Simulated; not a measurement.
# Simulated STM of 1T-NbTe2, 2 layers, AB, part 2 of 3

Aim: Tersoff-Hamann images and vacuum spectra of 1T-NbTe2, 2 layers, AB.

Plane-wave DFT, PBE-D3(BJ), built-in PAW (the session's first sound run).

So far. Step 2 (Relaxing the slab): The lattice constant a goes from 4.108 to 3.595 Å.

## Step 3: Images and spectra

This step: plane-wave DFT, PBE-D3(BJ), built-in PAW; Tersoff-Hamann images.

In the Tersoff-Hamann model the current follows the density of the states between the Fermi level and the bias, at the tip's place. That density is a faint tail, so the mesh is dense, empty bands are added and converged tightly, and narrow windows give the spectrum.

The cell differs from the one that the last finished run ended in (c 50.608 → 27.599 Å).

The input, input.yaml:

```yaml
crystal:
  lattice:
    - [3.5945943202, 0.0, 0.0]
    - [-1.7972971601, 3.1130099976, 0.0]
    - [0.0, 0.0, 27.599126455]
  atoms:
    - { symbol: Te, position: [0.6666666667, 0.3333333333, 0.3079807621] }
    - { symbol: Nb, position: [0.0, 0.0, 0.3761700028] }
    - { symbol: Te, position: [0.3333333333, 0.6666666667, 0.4436156695] }
    - { symbol: Te, position: [0.0, 0.0, 0.5563843447] }
    - { symbol: Nb, position: [0.3333333333, 0.6666666667, 0.6238300046] }
    - { symbol: Te, position: [0.6666666667, 0.3333333333, 0.6920192379] }
kpoints:
  mp_grid: { grid: [18, 18, 1] }
hamiltonian:
  xc: pbe
  dispersion: d3bj
scf:
  occupations: { method: fermi_dirac, width: 0.05 }
  convergence: { dr2_threshold: 1.0e-09 }
  n_extra_bands: 13
efield:
  axis: 3
  dipole_correction: true
  ramp_position: 0.97
  ramp_width: 0.06
output:
  band_densities:
    - { e_range: [-0.8, 0] }
    - { e_range: [-2.0, 0] }
    - { e_range: [-3.0, 0] }
    - { e_range: [0, 0.8] }
    - { e_range: [0, 2.0] }
    - { e_range: [0, 3.0] }
    - { e_range: [-3.0, -2.8] }
    - { e_range: [-2.8, -2.6] }
    - { e_range: [-2.6, -2.4] }
    - { e_range: [-2.4, -2.2] }
    - { e_range: [-2.2, -2.0] }
    - { e_range: [-2.0, -1.8] }
    - { e_range: [-1.8, -1.6] }
    - { e_range: [-1.6, -1.4] }
    - { e_range: [-1.4, -1.2] }
    - { e_range: [-1.2, -1.0] }
    - { e_range: [-1.0, -0.8] }
    - { e_range: [-0.8, -0.6] }
    - { e_range: [-0.6, -0.4] }
    - { e_range: [-0.4, -0.2] }
    - { e_range: [-0.2, 0.0] }
    - { e_range: [0.0, 0.2] }
    - { e_range: [0.2, 0.4] }
    - { e_range: [0.4, 0.6] }
    - { e_range: [0.6, 0.8] }
    - { e_range: [0.8, 1.0] }
    - { e_range: [1.0, 1.2] }
    - { e_range: [1.2, 1.4] }
    - { e_range: [1.4, 1.6] }
    - { e_range: [1.6, 1.8] }
    - { e_range: [1.8, 2.0] }
    - { e_range: [2.0, 2.2] }
    - { e_range: [2.2, 2.4] }
    - { e_range: [2.4, 2.6] }
    - { e_range: [2.6, 2.8] }
    - { e_range: [2.8, 3.0] }
  band_residual_tolerance: 0.0001
  dos: { projected: true, e_range: [-5, 4] }
  write_potential: true
  write_density: true
  volumetric_format: npy
```

Started as:

```bash
dft run input.yaml --threads 4 --pin off --max-ram 6144MiB --backend cpu --events-out ev --progress --plain --runs-dir out
```

Numbers of over 12 decimals in the logs are rounded to 6 here.

Output:

```text
[...]
Crystal: 6 atoms, lattice volume = 308.834 Å³
Basis set: ecut = 420 eV, 5949 PW (Γ)
Bands: 58, of which v1, the nominal top of the filled ones, is band 45 counted from 1 (44 counted from 0)
Symmetry: 6 space group operations
k-points: 37 of 324 (time reversal used)
[...]
SCF iter   1: F=—  HF=-37029.690649 eV  |F-HF|=—  |Δ(HF+E_count)|=         —  Δρ=2.23e-3  dr2=1.13e-1  ethr=1.77e-3  p=-0.000 e·Å  D=-5.56e-9 V/Å  ΔV_dip=0.00 eV  dr2_dipole=1.09e-7  V_vac-E_F(+/−)=4.53/4.53 eV  ⟨swp⟩=8.3  Hψ=9008  notcnv=0  defer=87
efield: sawtooth ramp at fractional position 0.9700 (set: `efield.ramp_position`, or a place that a band, a saddle search or an elastic batch's reference lends), width 0.0600; the density the first Hamiltonian is built on has a dipole p = -0.000 e·Å; the dipole correction subtracts the counter field D = -5.56e-9 V/Å, which shifts the + side's vacuum level by +0.00 eV against the − side's; the planar-averaged density in the ramp window peaks in size at 2.2e-5 e/Å³
[...]
SCF iter   2: F=—  HF=-37029.683472 eV  |F-HF|=—  |Δ(HF+E_count)|=   7.18e-3  Δρ=1.01e-3  dr2=5.81e-3  ethr=1.26e-4  p=0.000 e·Å  D=1.05e-5 V/Å  ΔV_dip=-0.00 eV  dr2_dipole=5.59e-8  V_vac-E_F(+/−)=4.60/4.60 eV  ⟨swp⟩=2.5  Hψ=3421  notcnv=0  defer=152
[...]
SCF iter   9: F=-37029.682676 eV  HF=-37029.682676 eV  |F-HF|=9.46e-11  |Δ(HF+E_count)|=  9.09e-10  Δρ=2.46e-7  dr2=1.71e-10  ethr=1.11e-12  p=0.000 e·Å  D=2.45e-7 V/Å  ΔV_dip=-0.00 eV  dr2_dipole=1.98e-13  V_vac-E_F(+/−)=4.58/4.58 eV  ⟨swp⟩=18.5  Hψ=9480  notcnv=0
SCF 1 converged in 9 iterations: F = -37029.682676 eV  dr2 = 1.71e-10
[...]
NSCF: frozen V_eff on 19 k-points
efield: sawtooth ramp at fractional position 0.9700 (kept from the solve that this one continues, or follows in the run), width 0.0600; the density the first Hamiltonian is built on has a dipole p = 0.000 e·Å; the dipole correction subtracts the counter field D = 2.45e-7 V/Å, which shifts the + side's vacuum level by -0.00 eV against the − side's; the planar-averaged density in the ramp window peaks in size at 2.0e-6 e/Å³
WARN: The output density's exchange-correlation potential varies sharply where the density is thin. Do not read a vacuum level from v_tot or v_xc, or from such a field of the output density. On a cell that repeats whose density bears no net charge and no dipole along the vacuum's axis use v_es (v_loc + v_h of the components); under efield.dipole_correction with no amplitude use v_es + v_field, which holds any externa [...]
SCF converged after 9 iterations
Free energy (F): -37029.682676 eV
[...]
Internal energy: -37029.645551 eV  (E = F + TS)
E sigma→0 (E₀):  -37029.664113 eV
Entropy (-TS):   -0.037126 eV (-6.188 meV/atom)
Fermi energy:    3.875470 eV
Dipole field:    D = -0.000000 V/Å  (p = -0.000000 e·Å, saw-weighted, corrected)
Work function:   Φ+ = 4.5756 eV   Φ− = 4.5756 eV
Levels:          The Fermi level and band energies are counted from a zero that moves with the ramp; work functions are not
[...]
--- Band table (eV; the first three rows and the last of 37) ---
  k-point 0: bands = [... 41 lower, 4.0558, 4.0558, 4.0653, 4.0653, 4.1943, 5.1329, 5.1329, 5.2946, ... 9 higher]
  k-point 1: bands = [... 41 lower, 3.8359, 3.8948, 3.9296, 3.9564, 4.1282, 5.1686, 5.1903, 5.2200, ... 9 higher]
  k-point 2: bands = [... 41 lower, 3.1823, 3.5739, 3.6711, 3.7207, 4.0262, 5.0256, 5.2383, 5.3713, ... 9 higher]
  k-point 36: bands = [... 41 lower, 1.3043, 1.4764, 1.4764, 4.5374, 4.8811, 4.8811, 5.1641, 5.3990, ... 9 higher]
--- Band densities, each state counted as filled ---
  window                                       electrons  max residual (eV)  cut levels
  e_range: [-0.8, 0]                            3.080247             6.5e-6           0
  e_range: [-2, 0]                              8.777778             6.5e-6           0
  e_range: [-3, 0]                             15.314815             6.5e-6           0
  e_range: [0, 0.8]                             2.043210             4.6e-5           0
  e_range: [0, 2]                               8.759259             4.6e-5           0
  e_range: [0, 3]                              12.956790             4.6e-5           0
  e_range: [-3, -2.8]                           1.265432             2.5e-6           0
  e_range: [-2.8, -2.6]                         0.888889             2.4e-6           0
  e_range: [-2.6, -2.4]                         1.419753             3.2e-6           0
  e_range: [-2.4, -2.2]                         1.555556             3.1e-6           0
  e_range: [-2.2, -2]                           1.407407             3.3e-6           0
  e_range: [-2, -1.8]                           1.691358             2.6e-6           0
  e_range: [-1.8, -1.6]                         1.518519             2.0e-6           0
  e_range: [-1.6, -1.4]                         0.709877             2.5e-6           0
  e_range: [-1.4, -1.2]                         0.722222             2.5e-6           0
  e_range: [-1.2, -1]                           0.648148             2.2e-6           0
  e_range: [-1, -0.8]                           0.407407             1.9e-6           0
  e_range: [-0.8, -0.6]                         0.574074             2.0e-6           0
  e_range: [-0.6, -0.4]                         0.672840             1.8e-6           0
  e_range: [-0.4, -0.2]                         1.092593             2.1e-6           0
  e_range: [-0.2, 0]                            0.740741             6.5e-6           0
  e_range: [0, 0.2]                             0.839506             4.3e-5           0
  e_range: [0.2, 0.4]                           0.672840             4.6e-5           0
  e_range: [0.4, 0.6]                           0.370370             3.0e-5           0
  e_range: [0.6, 0.8]                           0.160494             2.7e-5           0
  e_range: [0.8, 1]                             0.555556             2.3e-5           0
  e_range: [1, 1.2]                             1.098765             1.9e-5           0
  e_range: [1.2, 1.4]                           1.283951             3.0e-5           0
  e_range: [1.4, 1.6]                           0.925926             3.0e-5           0
  e_range: [1.6, 1.8]                           1.703704             3.1e-5           0
  e_range: [1.8, 2]                             1.148148             3.3e-5           0
  e_range: [2, 2.2]                             1.500000             3.2e-5           0
  e_range: [2.2, 2.4]                           0.314815             2.6e-5           0
  e_range: [2.4, 2.6]                           0.703704             3.2e-5           0
  e_range: [2.6, 2.8]                           0.814815             3.3e-5           0
  e_range: [2.8, 3]                             0.864198             2.7e-5           0
```

It took 27 s on 4 threads of Arm Neoverse V2, shared host; peak memory 1.1 GiB; 1.7 min of CPU time.

In the SCF lines HF is the Harris–Foulkes energy and dr2 the Hartree energy of the density residual, in eV; the loop may stop once dr2 is under the threshold and the program's other checks hold. Hψ counts applications of the Hamiltonian.

This step gave:

```yaml
energy_at_zero_smearing: -37029.6641 eV
work_function_upper_face: 4.576 eV
dipole_along_the_normal: -4.05e-7 e·Å
decay_constant_at_minus_0p8_v: 1.149 Å⁻¹
decay_constant_at_minus_2_v: 1.225 Å⁻¹
decay_constant_at_minus_3_v: 1.282 Å⁻¹
decay_constant_at_plus_0p8_v: 1.208 Å⁻¹
decay_constant_at_plus_2_v: 1.025 Å⁻¹
decay_constant_at_plus_3_v: 0.8890 Å⁻¹
```

Tip height over the top atom over a1 and a2. Constant current at the density 2.453e-05 e/Å^3, sample bias +2 V.

Ten even steps from '_' (4.492 Å) to '@' (4.507 Å):
```
@@@@@@%%####****======------======****####%%@@@@@@
@@@@%%####****====----::::----====****####%%@@@@@@
@@%%####****====--::::::::::--====****####%%@@@@@@
%%####****====--::::....::::--====****####%%@@@@@@
####****====::::..........::::====****####%%%%%%%%
##****====::::..________..::::====****############
****====--::..__________..::--====****############
**====--::..____________..::--====******######****
++==--::::..__________..::::--==++****************
====--::....________....::--====++++**********++++
==--::::....______....::::--====++++********++++==
==--::::::........::::::--======++++++++++++++====
==----::::::::::::::----==========++++++++========
====------::::------==============================
==================================================
++================++++++++==================++++++
********************++++++++============++++++++**
************************++++==========++++********
################********++++========++++********##
##################******++++======++++******######
%%%%%%%%%%%%######******++========++******######%%
@@@@@@@@@@%%######****++++======++++****######%%@@
@@@@@@@@@@%%####****++++========++++****####%%@@@@
@@@@@@@@@@%%####****++==========++****####%%@@@@@@
@@@@@@@@%%####****++============++****####%%@@@@@@
```
Columns: a1 from 0 to 0.96; rows upwards: a2 from 0 to 0.96.

Tip height over the top atom over a1 and a2. Constant current at the density 4.008e-06 e/Å^3, sample bias -0.8 V.

Ten even steps from '_' (4.45 Å) to '@' (4.55 Å):
```
==================================================
========--------------------------------==========
======--------::::::::::::::::::--------==========
====------::::::............::::::------==========
====----::::......______......::::----============
====----::....____________....::----====++++++++++
====--::::..______________..::::--====++++++++++++
++==--::....____________....::--==++++**********++
++==--::..______________..::--==++++************++
++==--::..____________..::--==++****##########****
++==--::..__________..::--==++****####%%%%####****
++==--::....____....::--==++**####%%%%%%%%%%####**
++==--::..........::--==++**####%%%%@@@@%%%%####**
++==--::::....::::--==++**####%%@@@@@@@@@@%%####**
++==--::::::::::--==++**####%%@@@@@@@@@@@@%%####**
++==----::::----==++****##%%@@@@@@@@@@@@@@%%##****
++==----------==++++**##%%%%@@@@@@@@@@@@%%%%##**++
====--------====++**####%%@@@@@@@@@@@@@@%%####**++
====------====++****##%%%%@@@@@@@@@@@@%%%%##****++
============++++****##%%%%%%@@@@@@%%%%%%##****++++
============++++****####%%%%%%%%%%%%####****++++==
============++++****##################****++++====
============++++********########********++++======
============++++++++**************++++++++========
================++++++++++++++++++++==============
```
Columns: a1 from 0 to 0.96; rows upwards: a2 from 0 to 0.96.

Tip height over the top atom over a1 and a2. Constant current at the density 8.259e-06 e/Å^3, sample bias -2 V.

Ten even steps from '0' (4.43 Å) to '9' (4.57 Å):
```
3333333344444444433333333
3333333333333333333333333
3333322222222222223333333
3333222211111122223333333
3332221111011112223334444
4332211000000112233444444
4332210000000122334455554
4432110000001123445556555
5432110000011234556666665
5432100000012345567777765
5432110001123456677887766
5432110011234567788888776
5432111112345677889988776
5432211223456788999998876
5432222234567789999998776
5432222345567899999998765
4332223345678899999988765
4333333456778999999987765
4333334456788999999887654
3333334556788899988876554
3333344566778888887766544
3333344556777787777655443
3333344556667777666554433
3333344455566666555444333
3333334445555555544433333
```
Columns: a1 from 0 to 0.96; rows upwards: a2 from 0 to 0.96.

Tip height over the top atom over a1 and a2. Constant current at the density 4.528e-04 e/Å^3, sample bias -3 V.

Ten even steps from '_' (2.67 Å) to '@' (3.23 Å):
```
::::::::----====++++++++++++++++++====----::::::::
::::::::------====================------::::::::::
::::::----------------------------------::::::::::
----------::::::::::::::::::::::::----------------
==------::::::::..........::::::::------==========
====----::::......____......::::----======++++++==
++====--::::..__________..::::--====++++++++++++++
++++==--::....________....::--==++++**************
**++==--::..__________..::--==++******########****
**++==--::..________..::--==++****##############**
**++==--::....__....::--==++**####%%%%%%%%%%%%####
**++==--::........::--==++**####%%%%%%@@%%%%%%####
**++==--::::..::::--==++**##%%%%%%@@@@@@@@%%%%%%##
**++==--::::::::--==++**##%%%%@@@@@@@@@@@@@@%%%%##
**++==--::::::--==++**####%%@@@@@@@@@@@@@@@@%%####
**++==--::::--==++****##%%%%@@@@@@@@@@@@@@%%%%##**
++==----------==++**##%%%%@@@@@@@@@@@@@@@@%%%%##**
++==--------==++****##%%%%@@@@@@@@@@@@@@%%%%##****
==----------==++**####%%@@@@@@@@@@@@@@@@%%####**++
==--::::--====++**####%%%%@@@@@@@@@@%%%%####**++==
--::::::--==++++**####%%%%%%@@@@%%%%%%####**++++==
::::::::--==++++**####%%%%%%%%%%%%%%####**++++==--
::::::::--==++++****######%%%%######****++++==--::
::::::::--====++******##########******++====--::::
::::::::--====++++****************++++====--::::::
```
Columns: a1 from 0 to 0.96; rows upwards: a2 from 0 to 0.96.

Density over a1 and a2. Constant height 4.5 Å over the top atom, sample bias -3 V.

Ten even steps from '0' (0.79 × 1e-5 e/Å³) to '9' (1.22 × 1e-5 e/Å³):
```
1112222233333333322222111
1122222222222222222222111
2222221111111111122222222
2222111111111111112222222
2222111100000111122222222
3221110000000011122333333
3221110000000111223344443
3321100000000112334444444
4321100000001123445555554
4321100000011234556666655
4321100000112345667777665
4321100001123456778887765
4321110111234567888888765
4321111112345678899988765
4321111123456788999988765
4321111234567889999988765
3222122234567899999987654
3222222345678899999887654
3222223345678899998876543
2222223445678888888765443
2222223445677888877654432
2112223445667777766544322
1112223445566666655443222
1112223344555555544332221
1112223334444444433322211
```
Columns: a1 from 0 to 0.96; rows upwards: a2 from 0 to 0.96.

Table of local density of states 4 A over the top atom by energy, zero at the Fermi level; values in e/(Å³ eV):

| energy (eV) | mean over the cell | over Te (atom 6) | over Nb (atom 5) |
| --- | --- | --- | --- |
| -2.90 | 9.4e-6 | 1.6e-5 | 6.8e-6 |
| -2.70 | 4.2e-6 | 8.8e-6 | 2.2e-6 |
| -2.50 | 4.0e-6 | 8.8e-6 | 1.7e-6 |
| -2.30 | 5.5e-6 | 1.1e-5 | 2.7e-6 |
| -2.10 | 7.1e-6 | 1.3e-5 | 3.7e-6 |
| -1.90 | 9.1e-6 | 1.8e-5 | 3.7e-6 |
| -1.70 | 1.2e-5 | 1.9e-5 | 9.0e-6 |
| -1.50 | 7.5e-6 | 1.1e-5 | 5.3e-6 |
| -1.30 | 2.5e-5 | 3.2e-5 | 2.1e-5 |
| -1.10 | 1.7e-5 | 2.2e-5 | 1.4e-5 |
| -0.90 | 5.9e-6 | 7.9e-6 | 4.4e-6 |
| -0.70 | 7.2e-6 | 9.1e-6 | 5.9e-6 |
| -0.50 | 1.8e-5 | 2.1e-5 | 1.6e-5 |
| -0.30 | 2.5e-5 | 2.9e-5 | 2.1e-5 |
| -0.10 | 1.4e-5 | 1.8e-5 | 1.2e-5 |
| 0.10 | 1.4e-5 | 1.7e-5 | 1.1e-5 |
| 0.30 | 1.1e-5 | 1.5e-5 | 7.3e-6 |
| 0.50 | 4.1e-6 | 6.1e-6 | 1.7e-6 |
| 0.70 | 6.8e-6 | 7.9e-6 | 5.7e-6 |
| 0.90 | 1.7e-5 | 1.8e-5 | 1.4e-5 |
| 1.10 | 7.3e-5 | 7.1e-5 | 7.0e-5 |
| 1.30 | 8.2e-5 | 8.2e-5 | 8.0e-5 |
| 1.50 | 4.1e-5 | 4.1e-5 | 4.1e-5 |
| 1.70 | 4.5e-5 | 4.5e-5 | 4.7e-5 |
| 1.90 | 5.1e-5 | 4.4e-5 | 5.5e-5 |
| 2.10 | 4.0e-5 | 2.6e-5 | 4.7e-5 |
| 2.30 | 9.0e-6 | 8.8e-6 | 4.0e-6 |
| 2.50 | 5.5e-5 | 4.9e-5 | 4.7e-5 |
| 2.70 | 1.8e-4 | 1.7e-4 | 1.7e-4 |
| 2.90 | 2.6e-4 | 2.6e-4 | 2.6e-4 |

States from -2 to 0 eV. Planar mean of the window's density against height over the top atom:

| height over the top atom (Å) | planar mean of the window's density (e/Å³) |
| --- | --- |
| 1.50 | 0.0118 |
| 1.75 | 0.00657 |
| 2.00 | 0.00361 |
| 2.25 | 0.00197 |
| 2.50 | 0.00108 |
| 2.75 | 5.9e-4 |
| 3.00 | 3.2e-4 |
| 3.25 | 1.8e-4 |
| 3.50 | 9.6e-5 |
| 3.75 | 5.2e-5 |
| 4.00 | 2.8e-5 |
| 4.25 | 1.5e-5 |
| 4.50 | 8.3e-6 |
| 4.75 | 4.5e-6 |
| 5.00 | 2.4e-6 |
| 5.25 | 1.3e-6 |
| 5.50 | 7.0e-7 |
| 5.75 | 3.8e-7 |
| 6.00 | 2.0e-7 |
| 6.25 | 1.1e-7 |
| 6.50 | 6.0e-8 |
| 6.75 | 3.2e-8 |

(Part 2 of 3 ends here.)

[Logs are printed without paths, hosts, clocks, repeated set-up lines and the standing remarks that a program may print on its own settings, such as how far it seeks lower states.]

[Hosts, paths, dates, database ids (printed as entryN), source tags and the programs' standing remarks are cut or masked in the printed files.]
